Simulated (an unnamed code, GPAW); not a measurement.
# 1T-MnI2 monolayer in an electric field

Aim: the dipole that a field along the normal induces in 1T-MnI2 monolayer.

Main program and level: GPAW 26.7.0 and the unnamed code; unnamed-code plane waves; layer without images along its normal, relaxation of atoms and in-plane cell, in the first sound run; inputs show where later runs differ.

## 1. The starting structure

The cell holds 3 atoms: 2 I and 1 Mn. Cell: a = 3.798 Å, b = 3.798 Å, c = 21.253 Å, α = 90.0°, β = 90.0°, γ = 120.0°. Vacuum lies along c.

Coordinates:

```cif
data_structure
_symmetry_space_group_name_H-M 'P 1'
_symmetry_Int_Tables_number 1
_cell_length_a 3.7985
_cell_length_b 3.7985
_cell_length_c 21.2534
_cell_angle_alpha 90.000
_cell_angle_beta 90.000
_cell_angle_gamma 120.000
_cell_volume 265.57
loop_
_atom_site_label
_atom_site_type_symbol
_atom_site_fract_x
_atom_site_fract_y
_atom_site_fract_z
_atom_site_occupancy
I1 I 0.66667 0.33333 0.42346 1
Mn2 Mn 0.00000 0.00000 0.50000 1
I3 I 0.33333 0.66667 0.57654 1
```

## 2. Relaxing the atoms

Forces are removed first; all later runs use this geometry.

File input.yaml:

```yaml
crystal:
  lattice:
    - [3.798453, 0.0, 0.0]
    - [-1.8992265, 3.2895567931, 0.0]
    - [0.0, 0.0, 21.2534382949]
  atoms:
    - { symbol: I, position: [0.6666666667, 0.3333333333, 0.4234608949] }
    - { symbol: Mn, position: [0.0, 0.0, 0.5], spin: 4.0 }
    - { symbol: I, position: [0.3333333333, 0.6666666667, 0.5765391051] }
  periodic: [true, true, false]
magnetization:
  spin_polarized: true
kpoints:
  mp_grid: { grid: [9, 9, 1] }
hamiltonian:
  xc: pbe
scf:
  occupations: { method: fermi_dirac, width: 0.05 }
relax:
  f_tol: 0.01
  max_steps: 90
  cell: {}
```

Launch:

```console
$ dft run input.yaml --threads 4 --pin off --max-ram 8192MiB --backend cpu --events-out ev --progress --plain --runs-dir out
```

Numbers of over 12 decimals in the logs are rounded to 6 here.

What it wrote:

```text
Warning: crystal.periodic: the lattice vector that does not repeat stood 0.000° off the slab's normal, 21.253 Å along it as the deck builds it. The run solves the slab on a vector along the normal, 30.307 Å long, with every atom where it was (on the deck's vector they left 18.00 Å outside them, and the widest stretch free of ions among them is 1.63 Å). A fractional position that the run reports is one of the run's ce [...]
crystal.periodic: the lattice vector that does not repeat stood 0.000° off the slab's normal, 21.253 Å along it as the deck builds it. The run solves the slab on a vector along the normal, 30.307 Å long, with every atom where it was (on the deck's vector they left 18.00 Å outside them, and the widest stretch free of ions among them is 1.63 Å). A fractional position that the run reports is one of the run's cell, which [...]
Engine: dft, x86_64-unknown-linux-gnu
Pseudopotentials: kind: paw
Pseudopotential: I, paw, valence charge 17, recommended cutoff 420 eV (normal), I.paw
Pseudopotential: Mn, paw, valence charge 15, recommended cutoff 420 eV (normal), Mn.paw
Functional definition: PBE
  parameter kappa = 0.804
  parameter beta = 0.066725
  exchange = pbe_x(kappa = kappa, mu = beta*pi^2/3)
  correlation = pbe_c(beta = beta)
Crystal: 3 atoms, lattice volume = 378.691 Å³
Basis set: ecut = 420 eV, 7409 PW (Γ), exchange–correlation on 54×54×432 points (8 copies of the dense FFT grid, shifted against one another)
Bands: 32, of which v1, the nominal top of the filled ones, is band 25 counted from 1 (24 counted from 0)
Symmetry: 12 space group operations
Space group: P-3m1 (ITA 164), of the structure as read, at distance tolerance 7.2e-5 Å
Magnetic group: BNS 164.85 (UNI 1315), of the structure as read, at distance tolerance 7.2e-5 Å
k-points: 12 of 81
Non-local potential: I, projectors of the file, l = 0: 2, l = 1: 2, l = 2: 2, l = 3: 2
Non-local potential: Mn, projectors of the file, l = 0: 3, l = 1: 2, l = 2: 3, l = 3: 1
PAW form: soft (Blöchl's): semilocal exchange-correlation on the pseudo side does not see the compensation charge
PAW one-centre angular grid: I, 590 points (default); XC on 64 Gauss nodes
PAW one-centre angular grid: Mn, 590 points (default); XC on 64 Gauss nodes
Initial density: superposition of atomic densities (neutral atoms: chi_scale 0, normalization atom)
Starting moments: Σ|m| = 4 μB on 1 of 3 sites
Initial wavefunctions: pseudopotential atomic-orbital guess
Functional: x = pbe(κ = 0.804, μ = 0.219515), c = pbe(β = 0.066725)
iter 1 solved again at ethr=1.53e-3 eV; its pass at ethr=3.10e-3 eV (dr2=7.50e-1 eV) is discarded
SCF iter   1: F=—  HF=-18924.574365 eV  |F-HF|=—  |Δ(HF+E_count)|=         —  Δρ=1.64e-2 (↑1.64e-2 ↓6.91e-3)  dr2=7.56e-1  dr2_m=4.00e-1  M=4.730 μB ∫|m|=4.730 μB  β_m=0.30  ethr=1.53e-3  ⟨swp⟩=1.5  Hψ=7280  notcnv=0
Mixer restart at iter 1: flushing history
preconditioner: auto → Resta (q_TF=auto, 1.940 Å⁻¹)  ε∞=1.9  [insulator: Δε(μ)=0.147 eV  Ē_g=9.030 eV  σ=0.050 eV  W_gap=0.59  n_scr=36 (ndim 8)  ℏωp=8.7 eV  f_vac=0.759  D(μ)=1.50/eV (n_scr^D=8)  ε∞_Penn≈1.9  vacuum switching on, ρ_ref=5.9e-3 e/Å³]
spin=Collinear: Resta preconditioning applied to the charge; magnetization (m = ρ↑ − ρ↓) channel mixes plain (no charge-response kernel on spin).
SCF iter   2: F=—  HF=-18925.008941 eV  |F-HF|=—  |Δ(HF+E_count)|=   4.35e-1  Δρ=9.29e-3 (↑9.29e-3 ↓6.92e-3)  dr2=1.01e-1  dr2_m=2.05e-1  M=4.825 μB ∫|m|=4.825 μB  β_m=0.46  ethr=1.53e-3  ⟨swp⟩=4.5  Hψ=1565  notcnv=0  defer=10
preconditioner: auto → LDOS  [metal: Δε(μ)=0.112 eV  Ē_g=9.028 eV  σ=0.050 eV  W_gap=0.49  n_scr=36 (ndim 8)  ℏωp=8.7 eV  f_vac=0.759  D(μ)=1.21/eV (n_scr^D=6)]
spin=Collinear: LDOS preconditioning applied to the charge; magnetization (m = ρ↑ − ρ↓) channel mixes plain (no charge-response kernel on spin).
SCF iter   3: F=—  HF=-18925.461076 eV  |F-HF|=—  |Δ(HF+E_count)|=         —  Δρ=5.76e-3 (↑2.26e-3 ↓5.76e-3)  dr2=1.10e-1  dr2_m=4.70e-2  M=4.981 μB ∫|m|=4.981 μB  β_m=0.46  ethr=2.06e-4  ⟨swp⟩=4.7  Hψ=2037  notcnv=0  defer=31
SCF iter   4: F=—  HF=-18925.429513 eV  |F-HF|=—  |Δ(HF+E_count)|=         —  Δρ=2.30e-3 (↑2.15e-3 ↓2.30e-3)  dr2=4.73e-3  dr2_m=1.54e-2  M=4.960 μB ∫|m|=4.960 μB  β_m=0.46  ethr=2.06e-4  ⟨swp⟩=3.2  Hψ=1286  notcnv=0  defer=41
SCF iter   5: F=—  HF=-18925.447381 eV  |F-HF|=—  |Δ(HF+E_count)|=   1.79e-2  Δρ=1.14e-3 (↑7.00e-4 ↓1.14e-3)  dr2=2.05e-3  dr2_m=2.50e-3  M=4.968 μB ∫|m|=4.968 μB  β_m=0.68  ethr=9.66e-6  ⟨swp⟩=3.0  Hψ=1451  notcnv=0  defer=41
SCF iter   6: F=—  HF=-18925.451263 eV  |F-HF|=—  |Δ(HF+E_count)|=   3.88e-3  Δρ=3.48e-4 (↑3.48e-4 ↓1.49e-4)  dr2=1.94e-4  dr2_m=1.64e-4  M=4.974 μB ∫|m|=4.975 μB  β_m=0.71  ethr=4.19e-6  ⟨swp⟩=3.0  Hψ=1674  notcnv=0  defer=41
SCF iter   7: F=—  HF=-18925.451250 eV  |F-HF|=—  |Δ(HF+E_count)|=   1.30e-5  Δρ=6.51e-5 (↑4.59e-5 ↓6.51e-5)  dr2=1.11e-4  dr2_m=5.02e-6  M=4.975 μB ∫|m|=4.976 μB  β_m=0.63  ethr=3.95e-7  ⟨swp⟩=3.2  Hψ=1686  notcnv=0  defer=41
SCF iter   8: F=—  HF=-18925.451242 eV  |F-HF|=—  |Δ(HF+E_count)|=   7.77e-6  Δρ=4.13e-5 (↑4.13e-5 ↓1.97e-5)  dr2=4.93e-6  dr2_m=1.88e-6  M=4.976 μB ∫|m|=4.976 μB  β_m=0.68  ethr=2.27e-7  ⟨swp⟩=3.9  Hψ=1622  notcnv=0  defer=41
SCF iter   9: F=—  HF=-18925.451257 eV  |F-HF|=—  |Δ(HF+E_count)|=   1.46e-5  Δρ=5.82e-6 (↑5.82e-6 ↓5.25e-6)  dr2=2.43e-7  dr2_m=7.74e-8  M=4.976 μB ∫|m|=4.976 μB  β_m=0.72  ethr=1.01e-8  ⟨swp⟩=3.0  Hψ=1542  notcnv=0  defer=41
SCF iter  10: F=—  HF=-18925.451258 eV  |F-HF|=—  |Δ(HF+E_count)|=   1.23e-6  Δρ=6.25e-6 (↑6.25e-6 ↓1.96e-6)  dr2=7.25e-8  dr2_m=5.55e-8  M=4.976 μB ∫|m|=4.976 μB  β_m=0.82  ethr=4.96e-10  ⟨swp⟩=4.2  Hψ=1808  notcnv=0  defer=41
SCF iter  11: F=-18925.451258 eV  HF=-18925.451258 eV  |F-HF|=2.97e-9  |Δ(HF+E_count)|=   2.43e-8  Δρ=1.52e-6 (↑1.52e-6 ↓4.18e-7)  dr2=4.28e-9  dr2_m=2.88e-9  M=4.976 μB ∫|m|=4.976 μB  ethr=1.48e-10  ⟨swp⟩=4.1  Hψ=3196  notcnv=0
SCF 1 converged in 11 iterations: F = -18925.451258 eV  dr2 = 4.28e-9
  greatest PAW one-centre occupation: 1.004 electrons in one spin orbital (limit 2), on the Mn atom at site 1 (counted from 0), in its partial waves of l = 1
relax step   1: F+E_penalty+E_count = -18925.45125803 eV  Δ(F+E_penalty+E_count) = +0.000e0 eV  max|allowed force component| = 1.144e0 eV/Å  Δτ_max = 0.0000 Å  P = +7.353 N/m  Ω = 378.691 Å³  fix = [c, alpha, beta]  reactions: c +0.000 N/m  (11 SCF iters, dr2 threshold 1.00e-7 eV, accepted)
Crystal: 3 atoms, lattice volume = 398.874 Å³
[...]
SCF 3 converged in 8 iterations: F = -18925.942668 eV  dr2 = 1.06e-8
relax step   3: F+E_penalty+E_count = -18925.94266818 eV  Δ(F+E_penalty+E_count) = -1.695e-1 eV  max|allowed force component| = 7.415e-2 eV/Å  Δτ_max = 0.1243 Å  P = +0.735 N/m  Ω = 434.726 Å³  energy of the carried Pulay correction = -2.386e-3 eV  fix = [c, alpha, beta]  reactions: c +0.000 N/m  (8 SCF iters, dr2 threshold 3.00e-7 eV, accepted)
[...]
relax step   4: F+E_penalty+E_count = -18925.95765893 eV  Δ(F+E_penalty+E_count) = -1.499e-2 eV  max|allowed force component| = 5.300e-3 eV/Å  Δτ_max = 0.0413 Å  P = +0.144 N/m  Ω = 448.969 Å³  energy of the carried Pulay correction = -2.941e-3 eV  fix = [c, alpha, beta]  reactions: c +0.000 N/m  (7 SCF iters, dr2 threshold 3.00e-7 eV, accepted)
[...]
relax step   5: F+E_penalty+E_count = -18925.95794583 eV  Δ(F+E_penalty+E_count) = -2.869e-4 eV  max|allowed force component| = 4.142e-3 eV/Å  Δτ_max = 0.0044 Å  P = +0.016 N/m  Ω = 451.584 Å³  energy of the carried Pulay correction = -3.041e-3 eV  fix = [c, alpha, beta]  reactions: c +0.000 N/m  (7 SCF iters, dr2 threshold 2.95e-8 eV, accepted)
[...]
relax step   6: F+E_penalty+E_count = -18925.96299755 eV  Δ(F+E_penalty+E_count) = -5.052e-3 eV  max|allowed force component| = 3.737e-3 eV/Å  Δτ_max = 0.0000 Å  P = +0.101 N/m  Ω = 451.584 Å³  fix = [c, alpha, beta]  reactions: c +0.000 N/m  stress off target by 1.01e-1 N/m on what of the cell is left free  SCF on the basis re-selected at this cell (its energy is not comparable with the rows above)  (10 SCF iters)
[...]
relax step   7: F+E_penalty+E_count = -18925.96314522 eV  Δ(F+E_penalty+E_count) = -1.477e-4 eV  max|allowed force component| = 1.315e-3 eV/Å  Δτ_max = 0.0021 Å  P = +0.018 N/m  Ω = 453.359 Å³  energy of the carried Pulay correction = -6.430e-5 eV  fix = [c, alpha, beta]  reactions: c +0.000 N/m  (7 SCF iters, dr2 threshold 1.46e-8 eV, accepted)
iter 1 solved again at ethr=5.41e-7 eV; its pass at ethr=3.10e-3 eV (dr2=2.65e-4 eV) is discarded
SCF iter   1: F=—  HF=-18925.959736 eV  |F-HF|=—  |Δ(HF+E_count)|=         —  Δρ=4.04e-5 (↑4.04e-5 ↓4.04e-5)  dr2=6.29e-7  dr2_m=1.76e-9  M=5.000 μB ∫|m|=5.001 μB  β_m=0.65  ethr=5.41e-7  ⟨swp⟩=5.1  Hψ=8378  notcnv=0
preconditioner: auto → Resta (q_TF=auto, 1.883 Å⁻¹)  ε∞=1.9  [insulator: Δε(μ)=1.189 eV  Ē_g=8.619 eV  σ=0.050 eV  W_gap=1.00  n_scr=60 (ndim 8)  ℏωp=8.0 eV  f_vac=0.763  D(μ)=0.00/eV (n_scr^D=0)  ε∞_Penn≈1.9  vacuum switching on, ρ_ref=5.4e-3 e/Å³]
spin=Collinear: Resta preconditioning applied to the charge; magnetization (m = ρ↑ − ρ↓) channel mixes plain (no charge-response kernel on spin).
SCF iter   2: F=—  HF=-18925.962399 eV  |F-HF|=—  |Δ(HF+E_count)|=   2.66e-3  Δρ=1.42e-5 (↑1.42e-5 ↓1.42e-5)  dr2=8.77e-8  dr2_m=2.27e-10  M=5.000 μB ∫|m|=5.001 μB  β_m=0.63  ethr=1.28e-9  ⟨swp⟩=3.9  Hψ=1735  notcnv=0
SCF iter   3: F=—  HF=-18925.963169 eV  |F-HF|=—  |Δ(HF+E_count)|=   7.69e-4  Δρ=1.95e-6 (↑1.95e-6 ↓1.21e-6)  dr2=1.11e-8  dr2_m=2.01e-9  M=5.000 μB ∫|m|=5.001 μB  β_m=0.54  ethr=1.79e-10  ⟨swp⟩=4.1  Hψ=1847  notcnv=0
SCF iter   4: F=—  HF=-18925.963191 eV  |F-HF|=—  |Δ(HF+E_count)|=   2.25e-5  Δρ=2.83e-7 (↑2.46e-7 ↓2.83e-7)  dr2=1.04e-9  dr2_m=1.12e-10  M=5.000 μB ∫|m|=5.001 μB  β_m=0.65  ethr=2.26e-11  ⟨swp⟩=3.0  Hψ=1548  notcnv=0  defer=2
SCF iter   5: F=—  HF=-18925.963208 eV  |F-HF|=—  |Δ(HF+E_count)|=   1.75e-5  Δρ=1.52e-7 (↑1.52e-7 ↓1.25e-7)  dr2=3.39e-10  dr2_m=4.21e-11  M=5.000 μB ∫|m|=5.001 μB  β_m=0.82  ethr=2.11e-12  ⟨swp⟩=4.1  Hψ=1593  notcnv=0  defer=3
SCF iter   6: F=—  HF=-18925.963209 eV  |F-HF|=—  |Δ(HF+E_count)|=   4.19e-7  Δρ=6.76e-8 (↑6.31e-8 ↓6.76e-8)  dr2=7.64e-11  dr2_m=5.10e-12  M=5.000 μB ∫|m|=5.001 μB  β_m=0.74  ethr=1.00e-12  ⟨swp⟩=2.7  Hψ=1094  notcnv=0  defer=3
SCF iter   7: F=—  HF=-18925.963209 eV  |F-HF|=—  |Δ(HF+E_count)|=   8.13e-8  Δρ=3.31e-8 (↑3.31e-8 ↓2.03e-8)  dr2=1.94e-12  dr2_m=2.04e-12  M=5.000 μB ∫|m|=5.001 μB  β_m=0.78  ethr=1.00e-12  ⟨swp⟩=2.0  Hψ=929  notcnv=0  defer=3
iter 8 met the thresholds in force, and the SCF goes on: an eigenvalue changes by 0.29 meV, over its tolerance of 0.05 meV (output.eigenvalues, Limitations)
SCF iter   8: F=-18925.963209 eV  HF=-18925.963209 eV  |F-HF|=1.46e-10  |Δ(HF+E_count)|=   8.28e-9  Δρ=1.29e-8 (↑8.15e-9 ↓1.29e-8)  dr2=9.36e-13  dr2_m=3.80e-13  M=5.000 μB ∫|m|=5.001 μB  β_m=0.89  ethr=1.00e-12  ⟨swp⟩=6.8  Hψ=3616  notcnv=0
SCF iter   9: F=-18925.963209 eV  HF=-18925.963209 eV  |F-HF|=1.09e-11  |Δ(HF+E_count)|=  1.42e-10  Δρ=3.84e-9 (↑1.71e-9 ↓3.84e-9)  dr2=1.66e-13  dr2_m=1.54e-14  M=5.000 μB ∫|m|=5.001 μB  ethr=1.00e-12  ⟨swp⟩=4.2  Hψ=2766  notcnv=0
SCF 8 converged in 9 iterations: F = -18925.963209 eV  dr2 = 1.66e-13
relax step   8: F+E_penalty+E_count = -18925.96320894 eV  Δ(F+E_penalty+E_count) = -6.372e-5 eV  max|allowed force component| = 1.318e-3 eV/Å  Δτ_max = 0.0000 Å  P = +0.017 N/m  Ω = 453.359 Å³  fix = [c, alpha, beta]  reactions: c +0.000 N/m  stress off target by 1.71e-2 N/m on what of the cell is left free  SCF on the basis re-selected at this cell (its energy is not comparable with the rows above)  (9 SCF iters)
basis re-selected at this cell: Δ(F+E_penalty+E_count) = -6.372e-5 eV, ΔP = -0.001 N/m vs the last step (what re-selecting the basis moved, of the pressure what is left beyond the Pulay correction that the steps carried, after the strain that the cell walked since its last selection, with what the two solves' SCF thresholds leave and, on support functions, any second-order correction that the steps lacked; it is no m [...]
SCF converged after 9 iterations
an eigenvalue changed by more than its tolerance at an iteration that met the thresholds in force, so the SCF went on 1 time: the last check found none over its tolerance
Magnetization: 5.0000 μB (27.0000 up, 22.0000 down)
Absolute magnetization: 5.0011 μB (∫|ρ↑−ρ↓|, with the PAW one-centre terms)
Spin contamination: 0.0106 ħ² per cell (⟨S²⟩ above its minimum at these occupations)
Per-site moments (μB) at R_I (Å): [(0.102557, 1.201875), (4.464784, 1.201875), (0.102557, 1.201875)]
Free energy (F): -18925.963209 eV
Harris-Foulkes:  -18925.963209 eV  (|F-HF|=1.09e-11)
Internal energy: -18925.963208 eV  (E = F + TS)
E sigma→0 (E₀):  -18925.963209 eV
Entropy (-TS):   -0.000001 eV (-0.000 meV/atom)
Fermi energy:    -4.907146 eV
--- Per-component energies (eV) ---
  E_band       = -1694.055719
  E_kinetic    = 675.019215
  E_local      = -91841.053259  (includes V_loc(G=0)·N_el)
  E_nonlocal   = 72.481188
  E_hartree    = 45470.529166
  E_xc         = -365.472253
  E_vxc        = -396.823203  (∫ρ·V_xc dr)
  E_paw        = -10940.975268  (= ΣΔE_a)
  E_vpaw       = -1144.737920  (= ΣTr[D̂ρ^β])
  E_aug_tail   = -0.000025  (compensation charges beyond the density's cutoff)
  E_ewald      = 38003.508027
  E_smearing   = -0.000001  (= −TS)
  E_closure    = -0.000000  (closes the sum)
  Σ components = -18925.963209   (vs F -18925.963209, Δ=0.00e0)
--- Forces (eV/Å), atoms counted from 1 ---
  atom   1  I      0.00000000    -0.00000000     0.00131789
  atom   2  Mn     0.00000000     0.00000000     0.00000000
  atom   3  I      0.00000000     0.00000000    -0.00131789
  max |Σ_I F_I| component: 2.31e-18 eV/Å
--- 2D stress c σ (N/m, compression-positive) ---
        0.017086       0.000000      -0.000000
       -0.000000       0.017086      -0.000000
       -0.000000      -0.000000       0.000000
  P = ½ c Tr σ = 0.0171 N/m
--- Relaxed structure (6 steps of the walk, 6 accepted, 2 SCFs on fresh bases) ---
  F+E_penalty+E_count = -18925.96320894 eV   max|allowed force component| = 1.318e-3 eV/Å   (the final SCF, on the basis selected at the relaxed cell)
  cell:  # Å, volume = 453.3588 Å³
    - [4.156092, 0, 0]
    - [-2.078046, 3.599281, 0]
    - [0, 0, 30.306877]
  atoms:
    - { symbol: I, position: [0.666667, 0.333333, 0.296103] }
    - { symbol: Mn, position: [0, 0, 0.350637] }
    - { symbol: I, position: [0.333333, 0.666667, 0.405171] }
```

Run time: 38 s. Hardware: 4 threads of Intel Xeon Platinum 8488C (Sapphire Rapids), shared host; peak memory 1.1 GiB.

Relaxation path:

```tsv
step	energy less that of the first step (eV)	largest force component (eV/Å)	volume (Å³)
1	0.0000	1.1437	378.69
2	-0.3219	0.3751	398.87
3	-0.4914	0.0741	434.73
4	-0.5064	0.0053	448.97
5	-0.5067	0.0041	451.58
6*	-0.5117	0.0037	451.58
7	-0.5119	0.0013	453.36
8*	-0.5120	0.0013	453.36
```

Relaxation steps marked * repeat the geometry before them on a plane-wave basis chosen anew for their cell, so energy and pressure can jump there.

The run keeps the 12 symmetry operations that it works with, so distortions that break them were not tested.

```tsv
cell as run	before	after	change
a (Å)	3.798	4.156	+9.4 %
b (Å)	3.798	4.156	+9.4 %
```

The atoms that moved most (Å, along periodic axes as changes of fractional coordinates times the final cell, across vacuum about the mean position):

```tsv
atom	dx	dy	dz	length
I1	0.000	0.000	-0.026	0.026
I3	0.000	0.000	0.026	0.026
```

The relaxed structure:

```xyz
3
Lattice="4.1561 0.0000 0.0000 -2.0780 3.5993 0.0000 0.0000 0.0000 30.3069" Properties=species:S:1:pos:R:3
I     2.0780    1.1998    8.9740
Mn    0.0000    0.0000   10.6267
I     0.0000    2.3995   12.2795
```

Numbers from this step:

```yaml
free_energy: -18925.9632 eV
gap_by_band_count: 1.189 eV
magnetization: 5.000 μB
absolute_magnetization: 5.001 μB
site_moments: 0.1026, 4.465, 0.1026 μB
symmetry_operations: 12
```

Site moment by atom:

```tsv
atom	site moment (μB)
I1	0.10
Mn2	4.46
I3	0.10
```

The relaxation lowered the energy of the cell by 0.512 eV.

(Continued in part 2 of 2.)

[Logs are printed without paths, hosts, clocks, repeated set-up lines and the standing remarks that a program may print on its own settings, such as how far it seeks lower states.]

[Hosts, paths, dates, database ids (printed as entryN), source tags and the programs' standing remarks are cut or masked in the printed files.]
